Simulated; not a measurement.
# InS monolayer under uniaxial strain along a, the zigzag direction, with the width clamped, part 2 of 3

Wanted: the shifts of the zone-centre modes of InS monolayer with strain.

DFT PBEsol, scalar-relativistic, plane waves, PAW; PAW set soft_1.

So far: The structure; Bringing the structure to rest.

**3. Tight relaxation**

Phonons need small forces and stress, so the relaxation is finished with tight tolerances on 9×9×1 k points.

File input.yaml:

```yaml
crystal:
  lattice:
    - [3.844339704, 0.0, 0.0]
    - [-1.922169852, 3.3292958445, 0.0]
    - [0.0, 0.0, 33.7]
  atoms:
    - { symbol: In, position: [0.3333333333, 0.6666666667, 0.3676168625] }
    - { symbol: In, position: [0.3333333333, 0.6666666667, 0.2852021286] }
    - { symbol: S, position: [0.6666666667, 0.3333333333, 0.4028575904] }
    - { symbol: S, position: [0.6666666667, 0.3333333333, 0.2499614007] }
  periodic: [true, true, false]
kpoints:
  mp_grid: { grid: [9, 9, 1] }
hamiltonian:
  xc: pbesol
  pseudopotentials: { kind: paw, paw: { folder: soft_1 }, xc_functional: pbe }
scf:
  occupations: { method: fixed }
output:
  forces: true
  stress: true
  eigenvalues: true
  write_density: true
  write_potential: true
  elf: true
  volumetric_format: npy
relax:
  adjacent_minimum: "off"
  f_tol: 0.001
  max_steps: 60
  cell: { stress_2d_tol: 0.002 }
```

On the command line:

```bash
dft run input.yaml --threads 4 --pin off --max-ram 16384MiB --backend cpu --events-out ev --progress --plain --runs-dir out
```

Numbers of over 12 decimals in the logs are rounded to 6 here.

Output:

```text
[...]
Crystal: 4 atoms, lattice volume = 431.324 Å³
Basis set: ecut = 420 eV, 8381 PW (Γ), exchange–correlation on 54×54×480 points (8 copies of the dense FFT grid, shifted against one another)
Bands: 23, of which v1, the nominal top of the filled ones, is band 19 counted from 1 (18 counted from 0)
Symmetry: 12 space group operations
[...]
k-points: 12 of 81 (time reversal used)
[...]
--- Relaxed structure (2 steps of the walk, 2 accepted, 1 SCFs on fresh bases) ---
[...]
cell:  # Å, volume = 431.2933 Å³
    - [3.844201, 0, 0]
    - [-1.922101, 3.329176, 0]
    - [0, 0, 33.7]
  atoms:
    - { symbol: In, position: [0.333333, 0.666667, 0.367619] }
    - { symbol: In, position: [0.333333, 0.666667, 0.285200] }
    - { symbol: S, position: [0.666667, 0.333333, 0.402863] }
    - { symbol: S, position: [0.666667, 0.333333, 0.249956] }
[key lines of the parts left out:]
SCF converged after 12 iterations
Free energy (F): -12822.803080 eV
Fermi energy:    -6.406681 eV
P = ½ c Tr σ = -0.0013 N/m
```

The job ended after 13 s (4 threads of Arm Neoverse V1, shared host; peak memory 0.69 GiB).

Little changed from the start: no atom moved by 0.005 Å and no cell edge by 0.1 %.

This step gave:

```yaml
gap_on_the_k_mesh: 1.886 eV
```

Valence density in the ac plane at fractional y = 0.333, with atoms of S within 0.2 Å of it. It is the smooth field of the valence electrons, not physical close to the nuclei.

Ten steps, logarithmic in the rise over the least value, from '0' (0.00 × 1e-1 e/Å³) to '9' (8.98 × 1e-1 e/Å³), each cell a mean:
```
00000000000000
00000000000000
00000000000000
00000000000000
00000000000000
00000000000000
00000000000000
00000000000000
00000000000000
00000000000000
00000000000000
00000000000000
00000000111000
43223567888875
66666789999998
66666555555555
56665544444445
76666789999998
53334678999986
00000011222111
00000000000000
00000000000000
00000000000000
00000000000000
```
Columns run along a (3.8 Å), rows up along c (33.7 Å). Atoms in or near the plane, at fractional coordinates: S at (0.67, 0.40), S at (0.67, 0.25).

Electrostatic potential energy in the ac plane at fractional y = 0.333, with atoms of S within 0.2 Å of it. With pseudopotentials it is smooth inside the atoms' cores, unlike the true potential.

Ten even steps from '0' (-22 eV) to '9' (0 eV), each cell a mean:
```
99999999999999
99999999999999
99999999999999
99999999999999
99999999999999
99999999999999
99999999999999
99999999999999
99999999999999
99999999999999
99999999999999
99999999999999
99999999999999
99999986555679
77777741000036
76667788888888
77677888999888
76666752111246
99999874333468
99999999999999
99999999999999
99999999999999
99999999999999
99999999999999
```
Columns run along a (3.8 Å; values clipped at the 3rd and 97th percentile), rows up along c (33.7 Å). Atoms in or near the plane, at fractional coordinates: S at (0.67, 0.40), S at (0.67, 0.25).

ELF in the ac plane at fractional y = 0.333, with atoms of S within 0.2 Å of it. It is the smooth field of the valence electrons, not physical close to the nuclei.

Values, 24 rows by 14 columns, each cell a mean:
```
0.00 0.00 0.00 0.00 0.00 0.00 0.00 0.00 0.00 0.00 0.00 0.00 0.00 0.00
0.00 0.00 0.00 0.00 0.00 0.00 0.00 0.00 0.00 0.00 0.00 0.00 0.00 0.00
0.00 0.00 0.00 0.00 0.00 0.00 0.00 0.00 0.00 0.00 0.00 0.00 0.00 0.00
0.00 0.00 0.00 0.00 0.00 0.00 0.00 0.00 0.00 0.00 0.00 0.00 0.00 0.00
0.00 0.00 0.00 0.00 0.00 0.00 0.00 0.00 0.00 0.00 0.00 0.00 0.00 0.00
0.00 0.00 0.00 0.00 0.00 0.00 0.00 0.00 0.00 0.00 0.00 0.00 0.00 0.00
0.00 0.00 0.00 0.00 0.00 0.00 0.00 0.00 0.00 0.00 0.00 0.00 0.00 0.00
0.00 0.00 0.00 0.00 0.00 0.00 0.00 0.00 0.00 0.00 0.00 0.00 0.00 0.00
0.00 0.00 0.00 0.00 0.00 0.00 0.00 0.00 0.00 0.00 0.00 0.00 0.00 0.00
0.00 0.00 0.00 0.00 0.00 0.00 0.00 0.00 0.00 0.00 0.00 0.00 0.00 0.00
0.00 0.00 0.00 0.00 0.00 0.00 0.00 0.00 0.00 0.00 0.00 0.00 0.00 0.00
0.00 0.00 0.00 0.00 0.00 0.00 0.00 0.00 0.00 0.00 0.00 0.00 0.00 0.00
0.02 0.00 0.00 0.00 0.01 0.04 0.10 0.16 0.20 0.22 0.21 0.18 0.12 0.07
0.29 0.09 0.02 0.05 0.21 0.50 0.68 0.80 0.82 0.82 0.82 0.81 0.74 0.59
0.41 0.22 0.14 0.17 0.33 0.60 0.76 0.75 0.52 0.35 0.43 0.68 0.79 0.69
0.25 0.28 0.30 0.29 0.26 0.23 0.22 0.24 0.25 0.26 0.26 0.24 0.22 0.22
0.28 0.33 0.35 0.34 0.30 0.23 0.17 0.14 0.14 0.14 0.14 0.14 0.15 0.20
0.35 0.21 0.17 0.19 0.30 0.51 0.68 0.71 0.56 0.45 0.50 0.67 0.72 0.60
0.37 0.13 0.04 0.07 0.27 0.59 0.76 0.83 0.77 0.71 0.74 0.82 0.80 0.68
0.04 0.01 0.00 0.00 0.02 0.09 0.18 0.28 0.33 0.35 0.34 0.30 0.22 0.13
0.00 0.00 0.00 0.00 0.00 0.00 0.00 0.00 0.01 0.01 0.01 0.01 0.00 0.00
0.00 0.00 0.00 0.00 0.00 0.00 0.00 0.00 0.00 0.00 0.00 0.00 0.00 0.00
0.00 0.00 0.00 0.00 0.00 0.00 0.00 0.00 0.00 0.00 0.00 0.00 0.00 0.00
0.00 0.00 0.00 0.00 0.00 0.00 0.00 0.00 0.00 0.00 0.00 0.00 0.00 0.00
```
Columns run along a (3.8 Å), rows up along c (33.7 Å). Atoms in or near the plane, at fractional coordinates: S at (0.67, 0.40), S at (0.67, 0.25).

The largest force component left is 0.27 meV/Å, within the tolerances set.

**4. Zone-centre response at rest**

Phonons follow from the second derivative of the energy, found here by linear response.

The modes at rest are the reference of the series.

input.yaml, the sections that differ from step 3:

```yaml
crystal:
  lattice:
    - [3.844201171, 0.0, 0.0]
    - [-1.9221005855, 3.3291758713, 0.0]
    - [0.0, 0.0, 33.7]
  atoms:
    - { symbol: In, position: [0.3333333333, 0.6666666667, 0.36761857] }
    - { symbol: In, position: [0.3333333333, 0.6666666667, 0.2852004211] }
    - { symbol: S, position: [0.6666666667, 0.3333333333, 0.4028629419] }
    - { symbol: S, position: [0.6666666667, 0.3333333333, 0.2499560492] }
  periodic: [true, true, false]
output:
  eigenvalues: true
phonons:
  method: dfpt
# kpoints, hamiltonian, scf: as in step 3
# relax: removed
```

Output:

```text
Warning: crystal.symmetry: narrowed to the stabiliser of the run's FFT grids — unitary ops 12 → 6. A phonons.method: dfpt run fills in the rows of the dynamical matrix that it does not solve by its symmetry operations, which is exact only for operations that map its FFT grids onto themselves: filled in by any other, the frequencies could depend on the order in which like atoms are typed, or, by more than the grids' own error, on where the crystal sits among the grids' points. Excluded: 6 operations. The run can therefore solve more perturbations, solve them on more k-points, or both, and cost more. [rest of the remark cut]
[...]
Crystal: 4 atoms, lattice volume = 431.293 Å³
Basis set: ecut = 420 eV, 8381 PW (Γ), exchange–correlation on 54×54×480 points (8 copies of the dense FFT grid, shifted against one another)
Bands: 23, of which v1, the nominal top of the filled ones, is band 19 counted from 1 (18 counted from 0)
Symmetry: 12 space group operations
k-points: 25 of 81 (irreducible under 2 space group operations, time reversal used)
[...]
SCF iter   1: F=—  HF=-12823.541380 eV  |F-HF|=—  |Δ(HF+E_count)|=         —  Δρ=1.78e-2  dr2=2.71e0  ethr=3.10e-3  ⟨swp⟩=7.3  Hψ=3290  notcnv=0  defer=49
[...]
SCF iter  11: F=-12822.803080 eV  HF=-12822.803080 eV  |F-HF|=2.36e-11  |Δ(HF+E_count)|=  1.13e-10  Δρ=3.21e-8  dr2=1.14e-11  ethr=1.00e-12  ⟨swp⟩=8.7  Hψ=3739  notcnv=0
SCF 1 converged in 11 iterations: F = -12822.803080 eV  dr2 = 1.14e-11
[...]
DFPT response loops at Γ: preconditioner auto → none (the input reference at scf.mixing.eps_inf says where Resta's filter doesn't serve); β = 0.50; Broyden in place of MSR1
SCF converged after 11 iterations
Free energy (F): -12822.803080 eV
[...]
Internal energy: -12822.803080 eV  (E = F + TS)
E sigma→0 (E₀):  -12822.803080 eV
Fermi energy:    -6.406681 eV
[...]
--- Band table (eV; the first three rows and the last of 25) ---
  k-point 0: bands = [... 15 lower, -7.1119, -7.0468, -7.0468, -6.5026, -4.5210, -3.1509, -0.7771, -0.7771]
  k-point 1: bands = [... 15 lower, -7.6284, -7.2575, -7.1764, -6.4356, -3.9979, -2.5915, -1.4603, -0.6609]
  k-point 2: bands = [... 15 lower, -8.2565, -7.5939, -7.4777, -6.4237, -3.3882, -2.9185, -1.3077, -1.1094]
  k-point 24: bands = [... 15 lower, -8.8555, -8.6506, -8.0438, -6.7602, -3.2104, -2.9077, -1.9341, -0.8777]
--- Phonons (Γ-DFPT): 8 representative perturbations + reference, on 25 of 81 k-points (Σ response iterations 32) ---
  ASR residual: 3.089e-5 → 0.000e0 eV/Å²; symmetrization residual: 2.311e-5 eV/Å²
  The last average, over the group as it would stand without the narrowing to the FFT grids, took up to 2.827e-6 eV/Å² of the zone centre's force constants
  ASR residual per site (eV/Å²): 2.90e-5 3.09e-5 2.30e-5 2.41e-5
  Γ frequencies (cm⁻¹): 0.00 0.00 0.00 42.25 42.25 134.84 249.98 249.98 252.10 252.10 281.68 289.72
  non-analytic LO–TO correction: not included (Born effective charges unavailable; polar crystals: no LO–TO splitting at Γ)
```

It took 70 s on 4 threads; peak memory 1.4 GiB; 4.4 min of CPU time.

This step gave:

```yaml
sum_rule_residual_before_enforcement: 3.09e-5 eV/Å²
point_group: -6m2
highest_optical_mode_at_the_zone_centre_no_lo_to_term: 289.7 cm⁻¹
lowest_optical_zone_centre_mode: 42.25 cm⁻¹
```

Without the LO-TO term. Patterns of degenerate modes are one choice out of their space. The modes at Γ (shares of kinetic energy by element, %):

```tsv
mode	frequency (cm⁻¹)	symmetry	In %	S %
1	0.0	acoustic	78	22
2	0.0	acoustic	78	22
3	0.0	acoustic	78	22
4	42.2	E''	81	19
5	42.2	E''	81	19
6	134.8	A1'	67	33
7	250.0	E''	19	81
8	250.0	E''	19	81
9	252.1	E'	22	78
10	252.1	E'	22	78
11	281.7	A2''	22	78
12	289.7	A1'	33	67
```

Displacements in mode 4 (42.2 cm⁻¹), the largest set to 1:
```
In1  0.40 -1.00  0.00
In2 -0.40  1.00  0.00
S3   0.37 -0.92  0.00
S4  -0.37  0.92  0.00
```

Displacements in mode 9 (252.1 cm⁻¹), the largest set to 1:
```
In1  0.03 -0.28  0.00
In2  0.03 -0.28  0.00
S3  -0.11  1.00  0.00
S4  -0.11  1.00  0.00
```

Before it was imposed, the acoustic sum rule was missed by 3.1e-5 eV/Å². Small misses are needed for a sound result but don't prove that mesh and cutoff are converged. The lowest optical mode is real, 42.2 cm⁻¹.

**5. A member of the series: uniaxial strain of +5 % along a, the zigzag direction, with the width clamped**

The cell takes a uniaxial strain of +5 % along a, the zigzag direction, with the width clamped. The cell is held, and the atoms relax in it.

input.yaml, the sections that differ from step 4:

```yaml
crystal:
  lattice:
    - [4.0364112295, 0.0, 0.0]
    - [-2.0182056148, 3.3291758713, 0.0]
    - [0.0, 0.0, 33.7]
  atoms:
    - { symbol: In, position: [0.3309721124, 0.6619442248, 0.3676830263] }
    - { symbol: In, position: [0.3309721124, 0.6619442248, 0.2851359648] }
    - { symbol: S, position: [0.6690278876, 0.3380557752, 0.4015686213] }
    - { symbol: S, position: [0.6690278876, 0.3380557752, 0.2512503698] }
  periodic: [true, true, false]
output:
  forces: true
  stress: true
  eigenvalues: true
relax:
  adjacent_minimum: "off"
  f_tol: 0.001
  max_steps: 60
# kpoints, hamiltonian, scf: as in step 4
# phonons: removed
```

Output:

```text
[...]
F+E_penalty+E_count = -12822.74649532 eV   max|allowed force component| = 2.434e-5 eV/Å
  cell:  # Å, volume = 452.8580 Å³
    - [4.0364112295, 3.031092229886478e-11, 0.0]
    - [-2.018205614775, 3.329176, 0.0]
    - [0.0, 0.0, 33.7]
  atoms:
    - { symbol: In, position: [0.330425, 0.660850, 0.367699] }
    - { symbol: In, position: [0.330425, 0.660850, 0.285120] }
    - { symbol: S, position: [0.669575, 0.339150, 0.401237] }
    - { symbol: S, position: [0.669575, 0.339150, 0.251582] }
[key lines of the parts left out:]
SCF converged after 4 iterations
Free energy (F): -12822.746495 eV
Fermi energy:    -6.243317 eV
P = ½ c Tr σ = -1.7769 N/m
```

Run time: 32 s. Hardware: 4 threads; peak memory 0.79 GiB.

Relaxation path:

```tsv
step	energy less that of the first step (eV)	largest force component (eV/Å)
1	0.0000	0.0736
2	-0.0008	0.0450
3	-0.0011	0.0066
4	-0.0011	0.0015
5	-0.0011	0.0000
```

Forces are held to the 4 operations that the run works with; a distortion that breaks them can't arise in this run.

The atoms that moved most (Å):

```tsv
atom	dx	dy	dz	length
S4	0.000	0.004	0.011	0.012
S3	0.000	0.004	-0.011	0.012
```

Final coordinates:

```xyz
4
Lattice="4.0364 0.0000 0.0000 -2.0182 3.3292 0.0000 0.0000 0.0000 33.7000" Properties=species:S:1:pos:R:3
In    0.0000    2.2001   12.3914
In    0.0000    2.2001    9.6086
S     2.0182    1.1291   13.5217
S     2.0182    1.1291    8.4783
```

This step gave:

```
gap on the k-mesh : 1.430 eV
area per atom     : 3.359 Å²
```

The largest force component left is 0.024 meV/Å.

**6. Zone-centre modes of the member: uniaxial strain of +5 % along a, the zigzag direction, with the width clamped**

The zone-centre modes follow for uniaxial strain of +5 % along a, the zigzag direction, with the width clamped.

input.yaml, the sections that differ from step 5:

```yaml
crystal:
  lattice:
    - [4.0364112295, 0.0, 0.0]
    - [-2.0182056148, 3.3291758713, 0.0]
    - [0.0, 0.0, 33.7]
  atoms:
    - { symbol: In, position: [0.3304249952, 0.6608499903, 0.3676987681] }
    - { symbol: In, position: [0.3304249952, 0.6608499903, 0.285120223] }
    - { symbol: S, position: [0.6695750048, 0.3391500097, 0.4012366693] }
    - { symbol: S, position: [0.6695750048, 0.3391500097, 0.2515823218] }
  periodic: [true, true, false]
output:
  eigenvalues: true
phonons:
  method: dfpt
# kpoints, hamiltonian, scf: as in step 5
# relax: removed
```

Output:

```text
[...]
Crystal: 4 atoms, lattice volume = 452.858 Å³
Basis set: ecut = 420 eV, 8905 PW (Γ), exchange–correlation on 54×54×480 points (8 copies of the dense FFT grid, shifted against one another)
Bands: 23, of which v1, the nominal top of the filled ones, is band 19 counted from 1 (18 counted from 0)
Symmetry: 4 space group operations
k-points: 25 of 81 (irreducible under 2 space group operations, time reversal used)
[...]
SCF iter   1: F=—  HF=-12823.507275 eV  |F-HF|=—  |Δ(HF+E_count)|=         —  Δρ=1.75e-2  dr2=2.77e0  ethr=3.10e-3  ⟨swp⟩=7.4  Hψ=3344  notcnv=0  defer=49
[...]
SCF iter  11: F=-12822.746495 eV  HF=-12822.746495 eV  |F-HF|=4.91e-11  |Δ(HF+E_count)|=  1.46e-11  Δρ=4.24e-8  dr2=8.91e-12  ethr=1.00e-12  ⟨swp⟩=22.4  Hψ=6819  notcnv=0
SCF 1 converged in 11 iterations: F = -12822.746495 eV  dr2 = 8.91e-12
[...]
SCF converged after 11 iterations
Free energy (F): -12822.746495 eV
[...]
Internal energy: -12822.746495 eV  (E = F + TS)
E sigma→0 (E₀):  -12822.746495 eV
Fermi energy:    -6.243301 eV
[...]
--- Band table (eV; the first three rows and the last of 25) ---
  k-point 0: bands = [... 15 lower, -7.3026, -7.1417, -7.0727, -6.3469, -4.8133, -3.4487, -1.2265, -0.8889]
  k-point 1: bands = [... 15 lower, -7.6056, -7.5353, -7.4395, -6.2583, -4.2812, -2.9986, -1.5147, -1.0936]
  k-point 2: bands = [... 15 lower, -8.0943, -7.8894, -7.7558, -6.2528, -3.6976, -3.2215, -1.4313, -1.1143]
  k-point 24: bands = [... 15 lower, -8.7745, -8.6199, -7.9271, -6.6961, -3.0518, -2.9139, -1.8584, -0.7222]
[...]
ASR residual: 3.733e-5 → 0.000e0 eV/Å²; symmetrization residual: 1.093e-5 eV/Å²
[...]
ASR residual per site (eV/Å²): 3.37e-5 3.30e-5 3.73e-5 3.24e-5
[...]
```

It took 99 s on 4 threads; peak memory 1.5 GiB.

Numbers from this step:

| Quantity | Value |
| --- | --- |
| sum-rule residual before enforcement | 3.73e-5 eV/Å² |
| point group | mm2 |
| highest optical mode at the zone centre (no LO-TO term) | 274.3 cm⁻¹ |
| lowest optical zone-centre mode | 41.46 cm⁻¹ |

Without the LO-TO term. Patterns of degenerate modes are one choice out of their space. The modes at Γ (shares of kinetic energy by element, %):

```tsv
mode	frequency (cm⁻¹)	symmetry	In %	S %
1	0.0	acoustic	78	22
2	0.0	acoustic	78	22
3	0.0	acoustic	78	22
4	41.5	B1	81	19
5	42.9	A2	82	18
6	133.2	A1	65	35
7	238.3	A2	18	82
8	240.5	B2	22	78
9	241.6	B1	19	81
10	243.9	A1	23	77
11	265.9	B1	22	78
12	274.3	A1	35	65
```

Displacements in mode 4 (41.5 cm⁻¹), the largest set to 1:
```
In1  0.00  1.00  0.00
In2  0.00 -1.00  0.00
S3   0.00  0.92  0.00
S4   0.00 -0.92  0.00
```

Displacements in mode 7 (238.3 cm⁻¹), the largest set to 1:
```
In1  0.25  0.00  0.00
In2 -0.25  0.00  0.00
S3  -1.00  0.00  0.00
S4   1.00  0.00  0.00
```

The lowest optical mode is real, 41.5 cm⁻¹, and the highest lies at 274.3 cm⁻¹.

Between step 4 and this run (strain 5 %) the value for the highest optical mode at the zone centre (no LO-TO term) moves from 290 cm⁻¹ to 274 cm⁻¹ (-5 %).

**7. A member of the series: uniaxial strain of -3 % along a, the zigzag direction, with the width clamped**

The cell takes a uniaxial strain of -3 % along a, the zigzag direction, with the width clamped. The cell is held, and the atoms relax in it.

input.yaml, the sections that differ from step 6:

```yaml
crystal:
  lattice:
    - [3.7288751359, 0.0, 0.0]
    - [-1.8644375679, 3.3291758713, 0.0]
    - [0.0, 0.0, 33.7]
  atoms:
    - { symbol: In, position: [0.3346200659, 0.6692401318, 0.3675846507] }
    - { symbol: In, position: [0.3346200659, 0.6692401318, 0.2852343404] }
    - { symbol: S, position: [0.6653799341, 0.3307598682, 0.4034909079] }
    - { symbol: S, position: [0.6653799341, 0.3307598682, 0.2493280832] }
  periodic: [true, true, false]
output:
  forces: true
  stress: true
  eigenvalues: true
relax:
  adjacent_minimum: "off"
  f_tol: 0.001
  max_steps: 60
# kpoints, hamiltonian, scf: as in step 6
# phonons: removed
```

Output:

```text
[...]
Crystal: 4 atoms, lattice volume = 418.355 Å³
Basis set: ecut = 420 eV, 8189 PW (Γ), exchange–correlation on 50×54×480 points (8 copies of the dense FFT grid, shifted against one another)
Bands: 23, of which v1, the nominal top of the filled ones, is band 19 counted from 1 (18 counted from 0)
Symmetry: 4 space group operations
[...]
F+E_penalty+E_count = -12822.77952627 eV   max|allowed force component| = 9.803e-5 eV/Å
  cell:  # Å, volume = 418.3545 Å³
    - [3.7288751359, -2.8001486934871258e-11, 0.0]
    - [-1.864437567925, 3.329176, 0.0]
    - [0.0, 0.0, 33.7]
  atoms:
    - { symbol: In, position: [0.335291, 0.670581, 0.367568] }
    - { symbol: In, position: [0.335291, 0.670581, 0.285251] }
    - { symbol: S, position: [0.664709, 0.329419, 0.403802] }
    - { symbol: S, position: [0.664709, 0.329419, 0.249017] }
[key lines of the parts left out:]
SCF converged after 2 iterations
Free energy (F): -12822.779526 eV
Fermi energy:    -6.493772 eV
P = ½ c Tr σ = 1.3034 N/m
```

It took 29 s on 4 threads; peak memory 0.77 GiB; 1.9 min of CPU time.

(Continued in part 3 of 3.)

[Logs are printed without paths, hosts, clocks, repeated set-up lines and the standing remarks that a program may print on its own settings, such as how far it seeks lower states.]

[Hosts, paths, dates, database ids (printed as entryN), source tags and the programs' standing remarks are cut or masked in the printed files.]
